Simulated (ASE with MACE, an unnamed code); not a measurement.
## Which site? a vacancy of Ru in (20-21) twin boundary in hcp Ru (72 atoms)

At which site of (20-21) twin boundary in hcp Ru (72 atoms) does a vacancy of Ru cost least, and what about the site decides it?

Main program and level: unnamed code; Kohn-Sham DFT, PBE, PAW (set soft_2), plane waves.

### Step 1. The structure

The cell holds 72 atoms: 72 Ru. Cell: a = 8.980 Å, b = 5.430 Å, c = 21.374 Å, α = 90.0°, β = 90.0°, γ = 98.7°. It derives from Ru. Two grains of Ru, one the mirror image of the other in the boundary plane, two boundaries a cell; of 6 trial joints (lateral shifts, openings, close atoms taken out) the lowest after a short relaxation with the MACE-MP-0b2 potential was kept (shift [0.5, 0.5] of the surface cell, opening 1.07 Å, one of each pair under 1.88 Å removed), then its atoms and the cell's length along the normal were relaxed with that potential. Lattice constants are starting values near those of PBE. Regions: lower grain, 36 atoms (36 Ru); upper grain, 36 atoms (36 Ru).

Limits known from the start: The cell is under 6 Å thick along one periodic direction, so every atom has periodic images of itself close by, which move with it and show among its neighbours and in g(r).

### Step 2. Single point at the start

A single point comes first, to see the forces before anything moves.

Input file input.yaml:

```yaml
crystal:
  lattice:
    - [8.98025, 0.0, 0.0]
    - [-0.82083, 5.3676, 0.0]
    - [0.0, 0.0, 21.37351]
  atoms:
    - { symbol: Ru, position: [0.5424, 0.40251, 0.00559] }
    - { symbol: Ru, position: [0.80206, 0.18999, 0.01071] }
    - { symbol: Ru, position: [0.07348, 0.25419, 0.05899] }
    - { symbol: Ru, position: [0.32751, 0.08721, 0.06767] }
    - { symbol: Ru, position: [0.6055, 0.15235, 0.11251] }
    - { symbol: Ru, position: [0.86026, 0.45841, 0.11988] }
    - { symbol: Ru, position: [0.13808, 0.03206, 0.16598] }
    - { symbol: Ru, position: [0.39491, 0.35114, 0.1743] }
    - { symbol: Ru, position: [0.6758, 0.42005, 0.21941] }
    - { symbol: Ru, position: [0.93087, 0.23164, 0.22871] }
    - { symbol: Ru, position: [0.21173, 0.30065, 0.27383] }
    - { symbol: Ru, position: [0.46857, 0.11969, 0.28214] }
    - { symbol: Ru, position: [0.74638, 0.1932, 0.32824] }
    - { symbol: Ru, position: [0.00113, 0.99933, 0.33561] }
    - { symbol: Ru, position: [0.27908, 0.0645, 0.38046] }
    - { symbol: Ru, position: [0.53311, 0.39745, 0.38912] }
    - { symbol: Ru, position: [0.80453, 0.46145, 0.43738] }
    - { symbol: Ru, position: [0.06423, 0.24907, 0.44255] }
    - { symbol: Ru, position: [0.0424, 0.65251, 0.94254] }
    - { symbol: Ru, position: [0.30206, 0.43999, 0.93742] }
    - { symbol: Ru, position: [0.57348, 0.50419, 0.88914] }
    - { symbol: Ru, position: [0.82751, 0.33721, 0.88046] }
    - { symbol: Ru, position: [0.1055, 0.40236, 0.83562] }
    - { symbol: Ru, position: [0.36026, 0.70841, 0.82825] }
    - { symbol: Ru, position: [0.63808, 0.28206, 0.78215] }
    - { symbol: Ru, position: [0.89491, 0.60114, 0.77383] }
    - { symbol: Ru, position: [0.1758, 0.67005, 0.72872] }
    - { symbol: Ru, position: [0.43087, 0.48164, 0.71943] }
    - { symbol: Ru, position: [0.71173, 0.55065, 0.67431] }
    - { symbol: Ru, position: [0.96857, 0.36969, 0.66599] }
    - { symbol: Ru, position: [0.24638, 0.4432, 0.61989] }
    - { symbol: Ru, position: [0.50113, 0.24933, 0.61252] }
    - { symbol: Ru, position: [0.77908, 0.3145, 0.56767] }
    - { symbol: Ru, position: [0.03311, 0.64745, 0.55901] }
    - { symbol: Ru, position: [0.30453, 0.71145, 0.51075] }
    - { symbol: Ru, position: [0.56423, 0.49907, 0.50558] }
    - { symbol: Ru, position: [0.5424, 0.90251, 0.00559] }
    - { symbol: Ru, position: [0.80206, 0.68999, 0.01071] }
    - { symbol: Ru, position: [0.07348, 0.75419, 0.05899] }
    - { symbol: Ru, position: [0.32751, 0.58721, 0.06767] }
    - { symbol: Ru, position: [0.6055, 0.65235, 0.11251] }
    - { symbol: Ru, position: [0.86026, 0.95841, 0.11988] }
    - { symbol: Ru, position: [0.13808, 0.53206, 0.16598] }
    - { symbol: Ru, position: [0.39491, 0.85114, 0.1743] }
    - { symbol: Ru, position: [0.6758, 0.92005, 0.21941] }
    - { symbol: Ru, position: [0.93087, 0.73164, 0.22871] }
    - { symbol: Ru, position: [0.21173, 0.80065, 0.27383] }
    - { symbol: Ru, position: [0.46857, 0.61969, 0.28214] }
    - { symbol: Ru, position: [0.74638, 0.6932, 0.32824] }
    - { symbol: Ru, position: [0.00113, 0.49933, 0.33561] }
    - { symbol: Ru, position: [0.27908, 0.5645, 0.38046] }
    - { symbol: Ru, position: [0.53311, 0.89745, 0.38912] }
    - { symbol: Ru, position: [0.80453, 0.96145, 0.43738] }
    - { symbol: Ru, position: [0.06423, 0.74907, 0.44255] }
    - { symbol: Ru, position: [0.0424, 0.15251, 0.94254] }
    - { symbol: Ru, position: [0.30206, 0.93999, 0.93742] }
    - { symbol: Ru, position: [0.57348, 0.00419, 0.88914] }
    - { symbol: Ru, position: [0.82751, 0.83721, 0.88046] }
    - { symbol: Ru, position: [0.1055, 0.90236, 0.83562] }
    - { symbol: Ru, position: [0.36026, 0.20842, 0.82825] }
    - { symbol: Ru, position: [0.63808, 0.78206, 0.78215] }
    - { symbol: Ru, position: [0.89491, 0.10114, 0.77383] }
    - { symbol: Ru, position: [0.1758, 0.17005, 0.72872] }
    - { symbol: Ru, position: [0.43087, 0.98164, 0.71943] }
    - { symbol: Ru, position: [0.71173, 0.05065, 0.67431] }
    - { symbol: Ru, position: [0.96857, 0.86969, 0.66599] }
    - { symbol: Ru, position: [0.24638, 0.9432, 0.61989] }
    - { symbol: Ru, position: [0.50113, 0.74933, 0.61252] }
    - { symbol: Ru, position: [0.77908, 0.8145, 0.56767] }
    - { symbol: Ru, position: [0.03311, 0.14745, 0.55901] }
    - { symbol: Ru, position: [0.30453, 0.21145, 0.51075] }
    - { symbol: Ru, position: [0.56423, 0.99907, 0.50558] }
kpoints:
  mp_grid: { grid: [2, 3, 1] }
hamiltonian:
  xc: pbe
scf:
  occupations: { method: fermi_dirac, width: 0.1 }
output:
  forces: true
```

On the command line:

```sh
$ dft run input.yaml --threads 6 --pin off --max-ram 102400MiB --backend cuda --events-out ev --progress --plain --runs-dir out
```

Numbers of over 12 decimals in the logs are rounded to 6 here.

The log of the run:

```text
Warning: the atoms were moved onto the symmetric positions of the space group found under crystal.symmetry.tolerance 1.0e-5 (fractional; no operation is sought that the atoms, as they stand in a round, miss by more than twice it, and no atom is moved by as much as it), and the run uses the moved positions. [...]
[...]
Pseudopotentials: kind: paw
Pseudopotential: Ru, paw, valence charge 16, recommended cutoff 420 eV (normal), Ru.paw
[...]
device memory: the entry about to start is reckoned to put 19.9 GiB on a device that reports 78.6 GiB free
GPU FFT provider: cuFFT
GPU libraries: cuBLAS 13.8.2, cuFFT 12.4.0, cuSOLVER 12.3.4
Crystal: 72 atoms, lattice volume = 1030.254 Å³
Basis set: ecut = 420 eV, 20057 PW (Γ), exchange–correlation on 128×80×288 points (8 copies of the dense FFT grid, shifted against one another)
Bands: 692, of which v1, the nominal top of the filled ones, is band 576 counted from 1 (575 counted from 0)
Symmetry: 4 space group operations
Space group: Pc (ITA 7), of the structure as read, at distance tolerance 1.0e-4 Å
k-points: 4 of 6 (time reversal used)
[...]
Initial density: superposition of atomic densities (neutral atoms: chi_scale 0, normalization atom), corrected by the library's trained network
Initial wavefunctions: pseudopotential atomic-orbital guess
GPU buffer pool allocated for 368640 grid points (all kernels)
GPU transforms: local potential and band sums: pruned to the plane-wave sphere, on 64×40×144
[...]
SCF iter   1: F=—  HF=-423255.725245 eV  |F-HF|=—  |Δ(HF+E_count)|=         —  Δρ=1.18e-2  dr2=6.34e0  ethr=1.77e-3  ⟨swp⟩=5.0  Hψ=8214  notcnv=0  defer=6
preconditioner: auto → Kerker (q_TF=auto, 2.780 Å⁻¹)  [metal: Δε(μ)=0.010 eV  Ē_g=4.548 eV  σ=0.100 eV  W_gap=0.03  n_scr=382 (ndim 8)  ℏωp=27.8 eV  f_vac=0.000  D(μ)=67.23/eV (n_scr^D=680)]
[...]
SCF iter   7: F=—  HF=-423255.696842 eV  |F-HF|=—  |Δ(HF+E_count)|=   4.78e-3  Δρ=7.41e-6  dr2=7.56e-7  ethr=5.16e-10  ⟨swp⟩=2.0  Hψ=3886  notcnv=0  defer=22
SCF iter   8: F=-423255.696842 eV  HF=-423255.696842 eV  |F-HF|=5.24e-8  |Δ(HF+E_count)|=   9.00e-8  Δρ=1.72e-6  dr2=7.30e-8  ethr=8.68e-12  ⟨swp⟩=4.0  Hψ=8125  notcnv=0
SCF 1 converged in 8 iterations: F = -423255.696842 eV  dr2 = 7.30e-8
[...]
SCF converged after 8 iterations
Free energy (F): -423255.696842 eV
Harris-Foulkes:  -423255.696842 eV  (|F-HF|=5.24e-8)
Internal energy: -423253.435847 eV  (E = F + TS)
E sigma→0 (E₀):  -423254.566344 eV
Entropy (-TS):   -2.260995 eV (-31.403 meV/atom)
Fermi energy:    22.100967 eV
--- Per-component energies (eV) ---
[...]
Σ components = -423255.696842   (vs F -423255.696842, Δ=0.00e0)
--- Forces (eV/Å), atoms counted from 1 ---
  atom   1  Ru     0.07740842    -0.84665734     0.21182434
  atom   2  Ru    -0.59507176     0.48574849    -0.43308766
  atom   3  Ru    -0.11617677     0.75050534     0.16358705
  atom   4  Ru     0.30167500    -0.35595956    -0.45973639
[...]
atom  72  Ru    -0.08032438     0.84697427     0.21109469
  max |Σ_I F_I| component: 4.03e-6 eV/Å
```

The job ended after 6.9 s (1 × NVIDIA H100 80GB HBM3 with 6 threads of AMD EPYC 7R13 (Zen 3), shared host; peak memory 1.3 GiB; 5.9 s of CPU time).

That memory is the host's; the program planned 19.9 GiB on the GPU.

The program notes that positions were snapped to a detected symmetry.

The r.m.s. force at the start is 0.34 eV/Å.

### Step 3. Relaxation

The atoms are relaxed in the fixed cell, aiming at the force tolerance of the input.

Input file input.yaml:

```yaml
crystal:
  lattice:
    - [8.98025, 0.0, 0.0]
    - [-0.82083, 5.3676, 0.0]
    - [0.0, 0.0, 21.37351]
  atoms:
    [... the 72 atom lines of step 2 ...]
kpoints:
  mp_grid: { grid: [2, 3, 1] }
hamiltonian:
  xc: pbe
scf:
  occupations: { method: fermi_dirac, width: 0.1 }
output:
  forces: true
relax:
  f_tol: 0.05
  max_steps: 150
```

The log of the run:

```text
[...]
GPU FFT provider: cuFFT
GPU libraries: cuBLAS 13.8.2, cuFFT 12.4.0, cuSOLVER 12.3.4
Crystal: 72 atoms, lattice volume = 1030.254 Å³
Basis set: ecut = 420 eV, 20057 PW (Γ), exchange–correlation on 128×80×288 points (8 copies of the dense FFT grid, shifted against one another)
Bands: 692, of which v1, the nominal top of the filled ones, is band 576 counted from 1 (575 counted from 0)
Symmetry: 4 space group operations
[...]
k-points: 4 of 6 (time reversal used)
[...]
GPU buffer pool allocated for 368640 grid points (all kernels)
[...]
SCF iter   1: F=—  HF=-423255.725245 eV  |F-HF|=—  |Δ(HF+E_count)|=         —  Δρ=1.18e-2  dr2=6.34e0  ethr=1.77e-3  ⟨swp⟩=5.0  Hψ=8214  notcnv=0  defer=6
[...]
SCF iter   5: F=—  HF=-423255.696850 eV  |F-HF|=—  |Δ(HF+E_count)|=   1.58e-3  Δρ=8.01e-5  dr2=2.11e-4  ethr=3.62e-7  ⟨swp⟩=2.0  Hψ=2921  notcnv=0  defer=22
SCF iter   6: F=-423255.696840 eV  HF=-423255.696843 eV  |F-HF|=2.81e-6  |Δ(HF+E_count)|=   7.43e-6  Δρ=2.48e-5  dr2=5.88e-6  ethr=5.43e-9  ⟨swp⟩=2.0  Hψ=9421  notcnv=0
SCF 1 converged in 6 iterations: F = -423255.696840 eV  dr2 = 5.88e-6
[...]
relax step   1: F+E_penalty+E_count = -423255.69683983 eV  Δ(F+E_penalty+E_count) = +0.000e0 eV  max|allowed force component| = 8.469e-1 eV/Å  Δτ_max = 0.0000 Å  (6 SCF iters, dr2 threshold 6.25e-5 eV, accepted)
[...]
relax step   2: F+E_penalty+E_count = -423256.80104360 eV  Δ(F+E_penalty+E_count) = -1.104e0 eV  max|allowed force component| = 7.129e-1 eV/Å  Δτ_max = 0.1679 Å  (6 SCF iters, dr2 threshold 4.48e-5 eV, accepted)
[...]
relax step   3: F+E_penalty+E_count = -423257.20902349 eV  Δ(F+E_penalty+E_count) = -4.080e-1 eV  max|allowed force component| = 1.482e-1 eV/Å  Δτ_max = 0.0921 Å  (6 SCF iters, dr2 threshold 3.18e-5 eV, accepted)
[...]
relax step   4: F+E_penalty+E_count = -423257.24984698 eV  Δ(F+E_penalty+E_count) = -4.082e-2 eV  max|allowed force component| = 4.423e-2 eV/Å  Δτ_max = 0.0282 Å  (7 SCF iters, accepted)
SCF converged after 7 iterations
Free energy (F): -423257.249847 eV
[...]
Internal energy: -423255.062254 eV  (E = F + TS)
E sigma→0 (E₀):  -423256.156051 eV
Entropy (-TS):   -2.187593 eV (-30.383 meV/atom)
Fermi energy:    22.116250 eV
[...]
Σ components = -423257.249847   (vs F -423257.249847, Δ=0.00e0)
--- Forces (eV/Å), atoms counted from 1 ---
  atom   1  Ru    -0.01256962     0.00049346    -0.03217410
  atom   2  Ru     0.03041828    -0.03083702     0.01136046
  atom   3  Ru     0.02436939    -0.00056256     0.00399785
  atom   4  Ru    -0.02248402     0.02621993     0.01888316
[...]
atom  72  Ru     0.01247917    -0.00172698    -0.03164133
  max |Σ_I F_I| component: 1.43e-6 eV/Å
--- Relaxed structure (4 steps of the walk, 4 accepted, 0 SCFs on fresh bases) ---
  F+E_penalty+E_count = -423257.24984698 eV   max|allowed force component| = 4.423e-2 eV/Å
  atoms:
    - { symbol: Ru, position: [0.536312, 0.371819, 0.00460665] }
    - { symbol: Ru, position: [0.792372, 0.197158, 0.00814038] }
    - { symbol: Ru, position: [0.073206, 0.275016, 0.056817] }
    - { symbol: Ru, position: [0.327533, 0.078071, 0.066531] }
[...]
- { symbol: Ru, position: [0.570317, 1.029886, 0.504603] }
```

Wall time 12 s (1 × NVIDIA H100 80GB HBM3 with 6 threads); peak memory 1.3 GiB.

That memory is the host's; the program planned 19.9 GiB on the GPU.

The relaxation converged after 4 steps, 1.55 eV below its start, with a largest force component of 0.044 eV/Å.

### Step 4. Single point at the relaxed geometry

One more single point at the end of the walk gives the fuller output and checks the residual forces.

Input file input.yaml:

```yaml
crystal:
  lattice:
    - [8.98025, 0.0, 0.0]
    - [-0.82083, 5.3676, 0.0]
    - [0.0, 0.0, 21.37351]
  atoms:
    - { symbol: Ru, position: [0.53631, 0.37182, 0.00461] }
    - { symbol: Ru, position: [0.79237, 0.19716, 0.00814] }
    - { symbol: Ru, position: [0.07321, 0.27502, 0.05682] }
    - { symbol: Ru, position: [0.32753, 0.07807, 0.06653] }
    - { symbol: Ru, position: [0.60651, 0.14639, 0.11099] }
    - { symbol: Ru, position: [0.86228, 0.46273, 0.11677] }
    [... 60 atom lines left out ...]
    - { symbol: Ru, position: [0.24435, 0.93895, 0.61677] }
    - { symbol: Ru, position: [0.50012, 0.75525, 0.61098] }
    - { symbol: Ru, position: [0.7791, 0.82359, 0.56653] }
    - { symbol: Ru, position: [0.03342, 0.12665, 0.55682] }
    - { symbol: Ru, position: [0.31426, 0.20454, 0.50814] }
    - { symbol: Ru, position: [0.57032, 0.02989, 0.5046] }
kpoints:
  mp_grid: { grid: [2, 3, 1] }
hamiltonian:
  xc: pbe
scf:
  occupations: { method: fermi_dirac, width: 0.1 }
output:
  forces: true
  stress: true
  populations: true
  dos:
    method: { smearing: { sigma: 0.08 } }
    de: 0.1
    projected:
      site_lists:
        Ru: [Ru]
        lower_grain: [0, 1, 2, 3, 4, 5, 6, 7, 8, 9, 10, 11, 12, 13, 14, 15, 16, 17, 36, 37, 38, 39, 40, 41, 42, 43, 44, 45, 46, 47, 48, 49, 50, 51, 52, 53]
        upper_grain: [18, 19, 20, 21, 22, 23, 24, 25, 26, 27, 28, 29, 30, 31, 32, 33, 34, 35, 54, 55, 56, 57, 58, 59, 60, 61, 62, 63, 64, 65, 66, 67, 68, 69, 70, 71]
  eigenvalues: true
  write_density: true
  write_potential: true
  volumetric_format: npy
```

The log of the run:

```text
[...]
GPU FFT provider: cuFFT
GPU libraries: cuBLAS 13.8.2, cuFFT 12.4.0, cuSOLVER 12.3.4
Crystal: 72 atoms, lattice volume = 1030.254 Å³
Basis set: ecut = 420 eV, 20057 PW (Γ), exchange–correlation on 128×80×288 points (8 copies of the dense FFT grid, shifted against one another)
Bands: 692, of which v1, the nominal top of the filled ones, is band 576 counted from 1 (575 counted from 0)
Symmetry: 4 space group operations
[...]
k-points: 4 of 6 (time reversal used)
[...]
GPU buffer pool allocated for 368640 grid points (all kernels)
[...]
SCF iter   1: F=—  HF=-423257.156126 eV  |F-HF|=—  |Δ(HF+E_count)|=         —  Δρ=9.12e-3  dr2=9.87e-1  ethr=1.77e-3  ⟨swp⟩=5.0  Hψ=8365  notcnv=0  defer=7
[...]
SCF iter   8: F=-423257.249811 eV  HF=-423257.249811 eV  |F-HF|=1.62e-8  |Δ(HF+E_count)|=   1.66e-8  Δρ=8.82e-7  dr2=2.21e-8  ethr=8.68e-12  ⟨swp⟩=13.5  Hψ=24291  notcnv=0
SCF 1 converged in 8 iterations: F = -423257.249811 eV  dr2 = 2.21e-8
[...]
SCF converged after 8 iterations
Free energy (F): -423257.249811 eV
[...]
Internal energy: -423255.062234 eV  (E = F + TS)
E sigma→0 (E₀):  -423256.156023 eV
Entropy (-TS):   -2.187577 eV (-30.383 meV/atom)
Fermi energy:    22.116258 eV
[...]
--- Forces (eV/Å), atoms counted from 1 ---
  atom   1  Ru    -0.01233011     0.00073597    -0.03341707
  atom   2  Ru     0.03081303    -0.03086063     0.01135577
  atom   3  Ru     0.02387656    -0.00104675     0.00202469
  atom   4  Ru    -0.02196090     0.02644404     0.01927234
  atom   5  Ru     0.00929053    -0.02130735     0.04296236
  atom   6  Ru    -0.01025219     0.01401347     0.02874507
  atom   7  Ru    -0.04483586     0.00745715     0.02971558
  atom   8  Ru    -0.01215269    -0.01264352     0.02810125
  atom   9  Ru    -0.00098639     0.00827346     0.00186495
  atom  10  Ru     0.00234150    -0.00786892    -0.00247964
  atom  11  Ru     0.01180447     0.01360727    -0.02772049
  atom  12  Ru     0.04438988    -0.00601942    -0.02915485
  atom  13  Ru     0.01036951    -0.01540830    -0.02803074
  atom  14  Ru    -0.01003637     0.02253598    -0.04478181
[...]
atom  71  Ru    -0.03039757     0.03030551     0.01107501
  atom  72  Ru     0.01264232    -0.00185743    -0.03173389
  max |Σ_I F_I| component: 2.91e-6 eV/Å
--- Stress (GPa, compression-positive) ---
       -3.638394      -1.260005       0.000000
       -1.260005      -2.737354       0.000000
        0.000000       0.000000     -12.652309
  P = ⅓ Tr σ = -6.3427 GPa (-63.427 kbar)
--- Band table (eV) ---
[...]
--- Löwdin populations: 72 sites ---
  site symbol       q [e]
     0     Ru     15.9154
     1     Ru     15.9233
     2     Ru     15.9126
[...]
71     Ru     15.9154
  spilling = 0.005575 (of n_electrons = 1152.000000)
```

The job ended after 9.6 s (1 × NVIDIA H100 80GB HBM3 with 6 threads; peak memory 2.2 GiB).

That memory is the host's; the program planned 22.3 GiB on the GPU.

The run gave:

```yaml
free_energy: -423257.2498 eV
free_energy_per_atom: -5878.5729 eV/atom
scf_cycles: 8
pressure: -6.343 GPa
r_m_s_force_component: 0.02197 eV/Å
longest_force: 0.0543 eV/Å
fermi_energy: 22.12 eV
levels_partly_filled_by_over_2_per_cent: 106
spilling_of_the_projection: 0.005575
```

(Part 1 of 3 ends here.)

[Logs are printed without paths, hosts, clocks, repeated set-up lines and the standing remarks that a program may print on its own settings, such as how far it seeks lower states.]

[Hosts, paths, dates, database ids (printed as entryN), source tags and the programs' standing remarks are cut or masked in the printed files.]
